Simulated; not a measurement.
Entries from a set of simulations; values are calculated unless marked as measured.

### The 1T-SnSSe bilayer (AA) under a gate

The cell holds 6 atoms: 2 Se, 2 Sn and 2 S. Cell: a = 3.750 Å, b = 3.750 Å, c = 46.088 Å, α = 90.0°, β = 90.0°, γ = 120.0°. Regions: layer 1: 1T-SnSSe, 3 atoms (1 Se, 1 Sn and 1 S); layer 2: 1T-SnSSe, 3 atoms (1 Se, 1 Sn and 1 S). Vacuum lies along c.

```yaml
method: plane-wave DFT, PBE-D3(BJ), built-in PAW (and 1 further level or step)
program: unnamed code
settings_of_one_run: cutoff 420 eV, 42×42×1 k-mesh, Fermi-Dirac occupations, smearing width 0.02585 eV, 2 layers, stack 1T-SnSSe bilayer (AA), gates one, above, added electrons 0, PAW set soft 2, distance from the layer to a gate 5 Å
cost: 12 runs, 43 min in all on 4 threads of Arm Neoverse V1, shared host (the runs of this entry)
notes: The program’s warnings: xc potential rough in thin density. Spin-orbit coupling is left out, which matters for the bands of elements this heavy.
gap_with_uncharged_gates: 0.806 eV
gate_voltage_at_10x1e13_holes_per_cm2: -8.15 V
gate_voltage_at_10x1e13_electrons_per_cm2: +7.89 V
total_capacitance_near_8x1e13_holes_per_cm2: 2.06 µF/cm²
```

Putting 10×10¹³ holes per cm² on the layer takes -8.15 V on the gate; how far the Fermi level moves against the bands is taken for single layers without spin and with an even electron count alone. Between the first holes and the first electrons the voltage runs over 2.33 V: the drop across the plates for that charge, plus the way of the Fermi level through the region of the 0.81 eV gap. The zero of the voltage lies where the smearing puts the uncharged Fermi level.

[Logs are printed without paths, hosts, clocks, repeated set-up lines and the standing remarks that a program may print on its own settings, such as how far it seeks lower states.]

[Hosts, paths, dates, database ids (printed as entryN), source tags and the programs' standing remarks are cut or masked in the printed files.]

[Maps of the electrostatic potential energy from the program leave out the sawtooth potential of an applied field or a dipole correction, so their vacuum need not be flat; planar profiles and work functions include it.]
